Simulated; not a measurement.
**λ, α²F and ρ(T) of BaSnPt in the AlB2 type**

How good a conductor is BaSnPt in the AlB2 type when only phonons scatter, and how much computing does the answer need?

Main program and level: unnamed code; DFT PBE, scalar-relativistic, plane waves, PAW.

The structure was built from a prototype and need not be the compound's stable phase.

### 1. The structure

Symmetry: P-6m2, No. 187, hexagonal system. The conventional cell has a = 4.874 Å, b = 4.874 Å, c = 5.118 Å, α = 90.00°, β = 90.00°, γ = 120.00°. Nearest to Ba lie 6 Pt at 3.80 Å and 6 Sn at 3.80 Å. Nearest to Sn lie 3 Pt at 2.81 Å and 6 Ba at 3.80 Å. Nearest to Pt lie 3 Sn at 2.81 Å and 6 Ba at 3.80 Å. Farther neighbours are not listed.

Structure file:

```cif
data_structure
_symmetry_space_group_name_H-M 'P 1'
_symmetry_Int_Tables_number 1
_cell_length_a 4.8744
_cell_length_b 4.8744
_cell_length_c 5.1181
_cell_angle_alpha 90.000
_cell_angle_beta 90.000
_cell_angle_gamma 120.000
_cell_volume 105.31
loop_
_atom_site_label
_atom_site_type_symbol
_atom_site_fract_x
_atom_site_fract_y
_atom_site_fract_z
_atom_site_occupancy
Ba1 Ba 0.00000 0.00000 0.00000 1
Sn2 Sn 0.33333 0.66667 0.50000 1
Pt3 Pt 0.66667 0.33333 0.50000 1
```

### 2. Relaxation

The structure is brought to rest under this functional.

input.yaml reads:

```yaml
crystal:
  lattice:
    - [4.87438, 0.0, 0.0]
    - [-2.43719, 4.22134, 0.0]
    - [0.0, 0.0, 5.1181]
  atoms:
    - { symbol: Ba, position: [0.0, 0.0, 0.0] }
    - { symbol: Sn, position: [0.33333333, 0.66666667, 0.5] }
    - { symbol: Pt, position: [0.66666667, 0.33333333, 0.5] }
kpoints:
  mp_grid: { grid: [9, 9, 6] }
hamiltonian:
  xc: pbe
scf:
  occupations: { method: gaussian, width: 0.1 }
output:
  forces: true
  stress: true
  eigenvalues: true
relax:
  adjacent_minimum: "off"
  f_tol: 0.005
  max_steps: 80
  cell: { stress_tol: 0.05 }
```

Command:

```console
dft run input.yaml --threads 4 --pin off --max-ram 10240MiB --backend cpu --events-out ev --progress --plain --runs-dir out
```

Numbers of over 12 decimals in the logs are rounded to 6 here.

The log of the run:

```text
Engine: dft, aarch64-unknown-linux-gnu
Pseudopotentials: kind: paw
Pseudopotential: Ba, paw, valence charge 10, recommended cutoff 420 eV (normal), Ba.paw
Pseudopotential: Sn, paw, valence charge 14, recommended cutoff 420 eV (normal), Sn.paw
Pseudopotential: Pt, paw, valence charge 18, recommended cutoff 420 eV (normal), Pt.paw
Functional definition: PBE
  parameter kappa = 0.804
  parameter beta = 0.066725
  exchange = pbe_x(kappa = kappa, mu = beta*pi^2/3)
  correlation = pbe_c(beta = beta)
Crystal: 3 atoms, lattice volume = 105.312 Å³
Basis set: ecut = 420 eV, 2075 PW (Γ), exchange–correlation on 72×72×72 points (8 copies of the dense FFT grid, shifted against one another)
Bands: 26, of which v1, the nominal top of the filled ones, is band 21 counted from 1 (20 counted from 0)
Symmetry: 12 space group operations
Space group: P-6m2 (ITA 187), of the structure as read, at distance tolerance 4.7e-5 Å
k-points: 48 of 486 (time reversal used)
Non-local potential: Ba, projectors of the file, l = 0: 3, l = 1: 2, l = 2: 2, l = 3: 2
Non-local potential: Sn, projectors of the file, l = 0: 2, l = 1: 2, l = 2: 2, l = 3: 2
Non-local potential: Pt, projectors of the file, l = 0: 3, l = 1: 2, l = 2: 2, l = 3: 1
PAW form: soft (Blöchl's): semilocal exchange-correlation on the pseudo side does not see the compensation charge
PAW one-centre angular grid: Ba, 194 points (default); XC on 64 Gauss nodes
PAW one-centre angular grid: Sn, 590 points (default); XC on 64 Gauss nodes
PAW one-centre angular grid: Pt, 590 points (default); XC on 64 Gauss nodes
Initial density: superposition of atomic densities (neutral atoms: chi_scale 0, normalization atom), corrected by the library's trained network
Initial wavefunctions: pseudopotential atomic-orbital guess
Functional: x = pbe(κ = 0.804, μ = 0.219515), c = pbe(β = 0.066725)
SCF iter   1: F=—  HF=-24498.763206 eV  |F-HF|=—  |Δ(HF+E_count)|=         —  Δρ=3.80e-3  dr2=4.22e-2  ethr=1.77e-3  ⟨swp⟩=7.7  Hψ=6353  notcnv=0
preconditioner: auto → Kerker (q_TF=auto, 2.341 Å⁻¹)  [metal: Δε(μ)=0.031 eV  Ē_g=8.179 eV  σ=0.100 eV  W_gap=0.17  n_scr=20 (ndim 8)  ℏωp=17.0 eV  f_vac=0.000  D(μ)=2.48/eV (n_scr^D=20)]
SCF iter   2: F=—  HF=-24498.759118 eV  |F-HF|=—  |Δ(HF+E_count)|=   4.09e-3  Δρ=2.21e-3  dr2=1.20e-2  ethr=1.00e-4  ⟨swp⟩=2.0  Hψ=1722  notcnv=0
SCF iter   3: F=—  HF=-24498.757115 eV  |F-HF|=—  |Δ(HF+E_count)|=   2.00e-3  Δρ=1.21e-3  dr2=5.74e-3  ethr=2.86e-5  ⟨swp⟩=1.8  Hψ=1702  notcnv=0
SCF iter   4: F=—  HF=-24498.755669 eV  |F-HF|=—  |Δ(HF+E_count)|=   1.45e-3  Δρ=4.61e-4  dr2=5.83e-4  ethr=1.37e-5  ⟨swp⟩=2.1  Hψ=1739  notcnv=0  defer=1
SCF iter   5: F=—  HF=-24498.755597 eV  |F-HF|=—  |Δ(HF+E_count)|=   7.17e-5  Δρ=2.16e-4  dr2=9.21e-5  ethr=1.39e-6  ⟨swp⟩=2.0  Hψ=2159  notcnv=0
SCF iter   6: F=—  HF=-24498.755613 eV  |F-HF|=—  |Δ(HF+E_count)|=   1.59e-5  Δρ=7.78e-5  dr2=1.31e-5  ethr=2.19e-7  ⟨swp⟩=2.5  Hψ=2071  notcnv=0
SCF iter   7: F=—  HF=-24498.755614 eV  |F-HF|=—  |Δ(HF+E_count)|=   1.26e-6  Δρ=1.82e-5  dr2=6.10e-7  ethr=3.13e-8  ⟨swp⟩=2.1  Hψ=1954  notcnv=0
SCF iter   8: F=—  HF=-24498.755615 eV  |F-HF|=—  |Δ(HF+E_count)|=   3.07e-7  Δρ=7.80e-6  dr2=1.45e-7  ethr=2.38e-10  ⟨swp⟩=9.2  Hψ=7409  notcnv=0
SCF iter   9: F=-24498.755615 eV  HF=-24498.755615 eV  |F-HF|=2.86e-9  |Δ(HF+E_count)|=   1.11e-8  Δρ=2.06e-6  dr2=9.27e-9  ethr=2.38e-10  ⟨swp⟩=4.5  Hψ=4499  notcnv=0
SCF 1 converged in 9 iterations: F = -24498.755615 eV  dr2 = 9.27e-9
  greatest PAW one-centre occupation: 1.000 electrons in one spin orbital (limit 2), on the Pt atom at site 2 (counted from 0), in its partial waves of l = 0
relax step   1: F+E_penalty+E_count = -24498.75561477 eV  Δ(F+E_penalty+E_count) = +0.000e0 eV  max|allowed force component| = 2.467e-17 eV/Å  Δτ_max = 0.0000 Å  P = -5.696 GPa  Ω = 105.312 Å³  (9 SCF iters, dr2 threshold 1.00e-7 eV, accepted)
Crystal: 3 atoms, lattice volume = 92.648 Å³
Basis set: ecut = 420 eV, 1859 PW (Γ), exchange–correlation on 72×72×72 points (8 copies of the dense FFT grid, shifted against one another)
Initial density: handed on by an earlier stage of this run
Initial wavefunctions: those handed on with the density
iter 1 solved again at ethr=1.42e-3 eV; its pass at ethr=3.10e-3 eV (dr2=5.96e-1 eV) is discarded
SCF iter   1: F=—  HF=-24499.128084 eV  |F-HF|=—  |Δ(HF+E_count)|=         —  Δρ=1.68e-2  dr2=5.96e-1  ethr=1.42e-3  ⟨swp⟩=1.0  Hψ=8385  notcnv=0
preconditioner: auto → Kerker (q_TF=auto, 2.391 Å⁻¹)  [metal: Δε(μ)=0.051 eV  Ē_g=13.139 eV  σ=0.100 eV  W_gap=0.27  n_scr=20 (ndim 8)  ℏωp=21.8 eV  f_vac=0.000  D(μ)=3.07/eV (n_scr^D=20)]
SCF iter   2: F=—  HF=-24499.035940 eV  |F-HF|=—  |Δ(HF+E_count)|=   9.21e-2  Δρ=5.03e-3  dr2=2.57e-2  ethr=1.42e-3  ⟨swp⟩=2.1  Hψ=1836  notcnv=0
SCF iter   3: F=—  HF=-24499.031744 eV  |F-HF|=—  |Δ(HF+E_count)|=   4.20e-3  Δρ=2.70e-3  dr2=1.21e-2  ethr=6.11e-5  ⟨swp⟩=2.1  Hψ=1814  notcnv=0
SCF iter   4: F=—  HF=-24499.028857 eV  |F-HF|=—  |Δ(HF+E_count)|=   2.89e-3  Δρ=8.02e-4  dr2=1.88e-3  ethr=2.88e-5  ⟨swp⟩=2.3  Hψ=1819  notcnv=0  defer=2
SCF iter   5: F=—  HF=-24499.028407 eV  |F-HF|=—  |Δ(HF+E_count)|=   4.50e-4  Δρ=1.74e-4  dr2=5.00e-5  ethr=4.48e-6  ⟨swp⟩=2.0  Hψ=2059  notcnv=0  defer=3
SCF iter   6: F=—  HF=-24499.028411 eV  |F-HF|=—  |Δ(HF+E_count)|=   3.68e-6  Δρ=6.74e-5  dr2=7.09e-6  ethr=1.19e-7  ⟨swp⟩=2.0  Hψ=2141  notcnv=0  defer=9
SCF iter   7: F=—  HF=-24499.028410 eV  |F-HF|=—  |Δ(HF+E_count)|=   5.51e-7  Δρ=1.56e-5  dr2=6.04e-7  ethr=1.69e-8  ⟨swp⟩=2.3  Hψ=2197  notcnv=0  defer=9
SCF iter   8: F=-24499.028410 eV  HF=-24499.028410 eV  |F-HF|=1.75e-8  |Δ(HF+E_count)|=   4.50e-8  Δρ=6.42e-6  dr2=7.44e-8  ethr=7.14e-10  ⟨swp⟩=9.4  Hψ=7294  notcnv=0
SCF 2 converged in 8 iterations: F = -24499.028410 eV  dr2 = 7.44e-8
relax step   2: F+E_penalty+E_count = -24499.02841010 eV  Δ(F+E_penalty+E_count) = -2.728e-1 eV  max|allowed force component| = 1.203e-16 eV/Å  Δτ_max = 0.0000 Å  P = -0.175 GPa  Ω = 92.648 Å³  energy of the carried Pulay correction = +1.848e-3 eV  (8 SCF iters, dr2 threshold 3.00e-7 eV, accepted)
Crystal: 3 atoms, lattice volume = 92.021 Å³
Basis set: ecut = 420 eV, 1823 PW (Γ), exchange–correlation on 72×72×72 points (8 copies of the dense FFT grid, shifted against one another)
iter 1 solved again at ethr=3.15e-6 eV; its pass at ethr=3.10e-3 eV (dr2=1.32e-3 eV) is discarded
SCF iter   1: F=—  HF=-24499.033497 eV  |F-HF|=—  |Δ(HF+E_count)|=         —  Δρ=7.68e-4  dr2=1.02e-3  ethr=3.15e-6  ⟨swp⟩=2.8  Hψ=8197  notcnv=0
preconditioner: auto → Kerker (q_TF=auto, 2.394 Å⁻¹)  [metal: Δε(μ)=0.005 eV  Ē_g=13.295 eV  σ=0.100 eV  W_gap=0.03  n_scr=20 (ndim 8)  ℏωp=21.9 eV  f_vac=0.000  D(μ)=2.87/eV (n_scr^D=20)]
SCF iter   2: F=—  HF=-24499.033346 eV  |F-HF|=—  |Δ(HF+E_count)|=   1.51e-4  Δρ=4.08e-4  dr2=2.41e-4  ethr=2.42e-6  ⟨swp⟩=2.0  Hψ=1537  notcnv=0
SCF iter   3: F=—  HF=-24499.033319 eV  |F-HF|=—  |Δ(HF+E_count)|=   2.74e-5  Δρ=1.95e-4  dr2=7.72e-5  ethr=5.73e-7  ⟨swp⟩=1.7  Hψ=1586  notcnv=0
SCF iter   4: F=—  HF=-24499.033305 eV  |F-HF|=—  |Δ(HF+E_count)|=   1.40e-5  Δρ=5.37e-5  dr2=4.62e-6  ethr=1.84e-7  ⟨swp⟩=2.0  Hψ=1774  notcnv=0
SCF iter   5: F=—  HF=-24499.033305 eV  |F-HF|=—  |Δ(HF+E_count)|=   7.39e-8  Δρ=2.02e-5  dr2=4.59e-7  ethr=1.10e-8  ⟨swp⟩=2.0  Hψ=2039  notcnv=0
SCF iter   6: F=-24499.033305 eV  HF=-24499.033305 eV  |F-HF|=1.82e-9  |Δ(HF+E_count)|=   3.12e-8  Δρ=3.82e-6  dr2=1.86e-8  ethr=7.14e-10  ⟨swp⟩=7.0  Hψ=6736  notcnv=0
SCF 3 converged in 6 iterations: F = -24499.033305 eV  dr2 = 1.86e-8
relax step   3: F+E_penalty+E_count = -24499.03330509 eV  Δ(F+E_penalty+E_count) = -4.895e-3 eV  max|allowed force component| = 1.619e-16 eV/Å  Δτ_max = 0.0000 Å  P = -0.062 GPa  Ω = 92.021 Å³  energy of the carried Pulay correction = +1.917e-3 eV  (6 SCF iters, dr2 threshold 3.00e-7 eV, accepted)
[...]
relax step   4: F+E_penalty+E_count = -24499.03718869 eV  Δ(F+E_penalty+E_count) = -3.884e-3 eV  max|allowed force component| = 1.943e-16 eV/Å  Δτ_max = 0.0000 Å  P = -0.047 GPa  Ω = 90.776 Å³  energy of the carried Pulay correction = +2.040e-3 eV  (6 SCF iters, dr2 threshold 3.00e-7 eV, accepted)
[...]
relax step   5: F+E_penalty+E_count = -24499.03787161 eV  Δ(F+E_penalty+E_count) = -6.829e-4 eV  max|allowed force component| = 9.714e-17 eV/Å  Δτ_max = 0.0000 Å  P = +0.012 GPa  Ω = 91.015 Å³  energy of the carried Pulay correction = +2.022e-3 eV  (5 SCF iters, dr2 threshold 1.25e-7 eV, accepted)
Basis set: ecut = 420 eV, 1775 PW (Γ), exchange–correlation on 64×64×72 points (8 copies of the dense FFT grid, shifted against one another)
Initial wavefunctions: pseudopotential atomic-orbital guess (no wavefunctions were taken with the density)
iter 1 solved again at ethr=1.99e-6 eV; its pass at ethr=3.10e-3 eV (dr2=8.37e-4 eV) is discarded
SCF iter   1: F=—  HF=-24499.035589 eV  |F-HF|=—  |Δ(HF+E_count)|=         —  Δρ=2.09e-4  dr2=6.32e-6  ethr=1.99e-6  ⟨swp⟩=3.3  Hψ=9571  notcnv=0
preconditioner: auto → Kerker (q_TF=auto, 2.398 Å⁻¹)  [metal: Δε(μ)=0.027 eV  Ē_g=13.330 eV  σ=0.100 eV  W_gap=0.15  n_scr=20 (ndim 8)  ℏωp=22.0 eV  f_vac=0.000  D(μ)=2.54/eV (n_scr^D=20)]
SCF iter   2: F=—  HF=-24499.035595 eV  |F-HF|=—  |Δ(HF+E_count)|=   5.95e-6  Δρ=1.07e-4  dr2=1.58e-6  ethr=1.50e-8  ⟨swp⟩=2.8  Hψ=2356  notcnv=0
SCF iter   3: F=—  HF=-24499.035600 eV  |F-HF|=—  |Δ(HF+E_count)|=   5.11e-6  Δρ=1.36e-5  dr2=6.88e-8  ethr=3.76e-9  ⟨swp⟩=2.2  Hψ=2257  notcnv=0
SCF iter   4: F=—  HF=-24499.035600 eV  |F-HF|=—  |Δ(HF+E_count)|=   3.83e-8  Δρ=3.03e-6  dr2=5.77e-9  ethr=1.64e-10  ⟨swp⟩=2.0  Hψ=2257  notcnv=0
SCF iter   5: F=—  HF=-24499.035600 eV  |F-HF|=—  |Δ(HF+E_count)|=  2.76e-10  Δρ=8.02e-7  dr2=7.66e-10  ethr=1.37e-11  ⟨swp⟩=2.0  Hψ=2122  notcnv=0
SCF iter   6: F=—  HF=-24499.035600 eV  |F-HF|=—  |Δ(HF+E_count)|=  5.46e-11  Δρ=2.43e-7  dr2=1.18e-10  ethr=1.82e-12  ⟨swp⟩=2.1  Hψ=2124  notcnv=0
SCF iter   7: F=-24499.035600 eV  HF=-24499.035600 eV  |F-HF|=0.00e0  |Δ(HF+E_count)|=  1.46e-11  Δρ=7.88e-8  dr2=1.41e-11  ethr=1.00e-12  ⟨swp⟩=6.9  Hψ=6560  notcnv=0
SCF 6 converged in 7 iterations: F = -24499.035600 eV  dr2 = 1.41e-11
relax step   6: F+E_penalty+E_count = -24499.03560024 eV  Δ(F+E_penalty+E_count) = +2.271e-3 eV  max|allowed force component| = 9.406e-17 eV/Å  Δτ_max = 0.0000 Å  P = +0.016 GPa  Ω = 91.015 Å³  stress off target by 2.98e-2 GPa  SCF on the basis re-selected at this cell (its energy is not comparable with the rows above)  (7 SCF iters)
basis re-selected at this cell: Δ(F+E_penalty+E_count) = +2.271e-3 eV, ΔP = +0.003 GPa vs the last step (what re-selecting the basis moved, of the pressure what is left beyond the Pulay correction that the steps carried, after the strain that the cell walked since its last selection, with what the two solves' SCF thresholds leave and, on support functions, any second-order correction that the steps lacked; it is no measure of the basis error at this ecutwfc). The dense FFT grid was sized anew with the basis: this SCF ran on 32×32×36 points, the steps before it on 36×36×36, so part of this shift can come from that change (see relax.cell in the input reference). [rest of the remark cut]
SCF converged after 7 iterations
Free energy (F): -24499.035600 eV
Harris-Foulkes:  -24499.035600 eV  (|F-HF|=0.00e0)
Internal energy: -24499.022898 eV  (E = F + TS)
E sigma→0 (E₀):  -24499.029249 eV
Entropy (-TS):   -0.012702 eV (-4.234 meV/atom)
Fermi energy:    10.717283 eV
--- Per-component energies (eV) ---
  E_band       = -446.588212
  E_kinetic    = 995.221186
  E_local      = -4112.270208  (includes V_loc(G=0)·N_el)
  E_nonlocal   = 225.228035
  E_hartree    = 1831.953733
  E_xc         = -812.468762
  E_vxc        = -534.630773  (∫ρ·V_xc dr)
  E_paw        = -18818.571089  (= ΣΔE_a)
  E_vpaw       = -684.044126  (= ΣTr[D̂ρ^β])
  E_aug_tail   = 0.000205  (compensation charges beyond the density's cutoff)
  E_ewald      = -3808.115999
  E_smearing   = -0.012702  (= −TS)
  E_closure    = -0.000000  (closes the sum)
  Σ components = -24499.035600   (vs F -24499.035600, Δ=0.00e0)
--- Forces (eV/Å), atoms counted from 1 ---
  atom   1  Ba     0.00000000     0.00000000     0.00000000
  atom   2  Sn    -0.00000000    -0.00000000     0.00000000
  atom   3  Pt    -0.00000000    -0.00000000     0.00000000
  max |Σ_I F_I| component: 1.62e-16 eV/Å
--- Stress (GPa, compression-positive) ---
        0.029780      -0.000000       0.000000
       -0.000000       0.029780       0.000000
        0.000000       0.000000      -0.012253
  P = ⅓ Tr σ = 0.0158 GPa (0.158 kbar)
--- Band table (eV; the first three rows and the last of 48) ---
  k-point 0: bands = [... 17 lower, 8.3898, 8.3898, 10.9270, 11.8017, 11.8691, 11.8691, 13.2006, 14.9138, ... 1 higher]
  k-point 1: bands = [... 17 lower, 8.3751, 8.3751, 10.1045, 12.0555, 12.0555, 12.2316, 13.5150, 14.5045, ... 1 higher]
  k-point 2: bands = [... 17 lower, 8.3314, 8.3314, 9.1187, 12.6048, 12.6048, 12.9365, 14.0265, 14.0741, ... 1 higher]
  k-point 47: bands = [... 17 lower, 8.2384, 8.7190, 8.7988, 9.8097, 10.5449, 11.8291, 15.4277, 15.6612, ... 1 higher]
--- Relaxed structure (5 steps of the walk, 5 accepted, 1 SCFs on fresh bases) ---
  F+E_penalty+E_count = -24499.03560024 eV   max|allowed force component| = 9.406e-17 eV/Å   (the final SCF, on the basis selected at the relaxed cell)
  cell:  # Å, volume = 91.0147 Å³
    - [4.672523, 0, 0.0]
    - [-2.336261, 4.046523, 0.0]
    - [0.0, 0.0, 4.813688]
  atoms:
    - { symbol: Ba, position: [0, 0, 0.0] }
    - { symbol: Sn, position: [0.333333, 0.666667, 0.5] }
    - { symbol: Pt, position: [0.666667, 0.333333, 0.5] }
```

Wall time 21 s (4 threads of Arm Neoverse V2, shared host); peak memory 0.47 GiB; 80 s of CPU time.

The steps of the relaxation:

| step | energy less that of the first step (eV) | largest force component (eV/Å) | pressure (GPa) | volume (Å³) |
| --- | --- | --- | --- | --- |
| 1 | 0.0000 | 0.0000 | -5.70 | 105.31 |
| 2 | -0.2728 | 0.0000 | -0.18 | 92.65 |
| 3 | -0.2777 | 0.0000 | -0.06 | 92.02 |
| 4 | -0.2816 | 0.0000 | -0.05 | 90.78 |
| 5 | -0.2823 | 0.0000 | 0.01 | 91.01 |
| 6* | -0.2800 | 0.0000 | 0.02 | 91.01 |

Relaxation steps marked * repeat the geometry before them on a plane-wave basis chosen anew for their cell, so energy and pressure can jump there.

The run keeps the 12 symmetry operations that it works with, so distortions that break them were not tested.

| conventional cell, symmetrised | before | after | change |
| --- | --- | --- | --- |
| a (Å) | 4.874 | 4.673 | -4.1 % |
| b (Å) | 4.874 | 4.673 | -4.1 % |
| c (Å) | 5.118 | 4.814 | -5.9 % |
| volume (Å³/atom) | 35.10 | 30.34 | -13.6 % |

Final coordinates:

```xyz
3
Lattice="4.6725 0.0000 0.0000 -2.3363 4.0465 0.0000 0.0000 0.0000 4.8137" Properties=species:S:1:pos:R:3 pbc="T T T"
Ba    0.0000    0.0000    0.0000
Sn    0.0000    2.6977    2.4068
Pt    2.3363    1.3488    2.4068
```

Numbers from this step:

| Property | Result |
| --- | --- |
| pressure | 0.01577 GPa |
| volume per atom | 30.34 Å³ |
| metallic on mesh | yes |
| gap on the k-mesh | 0 eV |

The largest force is now zero by symmetry and the largest stress component 0.030 GPa.

### 3. Relaxation

The cell moved far, so the relaxation is started again from the new cell to confirm it.

input.yaml, the sections that differ from step 2:

```yaml
crystal:
  lattice:
    - [4.6725226931, 0.0, 0.0]
    - [-2.3362613465, 4.0465233519, 0.0]
    - [0.0, 0.0, 4.8136884528]
  atoms:
    - { symbol: Ba, position: [0.0, 0.0, 0.0] }
    - { symbol: Sn, position: [0.3333333333, 0.6666666667, 0.5] }
    - { symbol: Pt, position: [0.6666666667, 0.3333333333, 0.5] }
# kpoints, hamiltonian, scf, output, relax: as in step 2
```

The log of the run:

```text
[the first part of the log is left out]
  E_vxc        = -534.630776  (∫ρ·V_xc dr)
  E_paw        = -18818.571088  (= ΣΔE_a)
  E_vpaw       = -684.044125  (= ΣTr[D̂ρ^β])
  E_aug_tail   = 0.000205  (compensation charges beyond the density's cutoff)
  E_ewald      = -3808.115999
  E_smearing   = -0.012702  (= −TS)
  E_closure    = 0.000000  (closes the sum)
  Σ components = -24499.035600   (vs F -24499.035600, Δ=0.00e0)
[...]
--- Stress (GPa, compression-positive) ---
        0.029783      -0.000000      -0.000000
       -0.000000       0.029783       0.000000
       -0.000000       0.000000      -0.012257
  P = ⅓ Tr σ = 0.0158 GPa (0.158 kbar)
--- Band table (eV; the first three rows and the last of 48) ---
[...]
--- Relaxed structure (1 steps of the walk, 1 accepted, 1 SCFs on fresh bases) ---
[...]
cell:  # Å, volume = 91.0147 Å³
    - [4.672523, -2.8867552611970152e-11, 0.0]
    - [-2.336261, 4.046523, 0.0]
    - [0.0, 0.0, 4.8136884528]
  atoms:
    - { symbol: Ba, position: [0.0, 0.0, 0.0] }
    - { symbol: Sn, position: [0.333333, 0.666667, 0.500000] }
    - { symbol: Pt, position: [0.666667, 0.333333, 0.500000] }
```

The job ended after 7.1 s (4 threads; peak memory 0.44 GiB).

Little changed from the start: no atom moved by 0.005 Å and no cell edge by 0.1 %.

The largest force is now zero by symmetry and the largest stress component 0.030 GPa.

(Part 1 of 4 ends here.)

[Logs are printed without paths, hosts, clocks, repeated set-up lines and the standing remarks that a program may print on its own settings, such as how far it seeks lower states.]

[Hosts, paths, dates, database ids (printed as entryN), source tags and the programs' standing remarks are cut or masked in the printed files.]
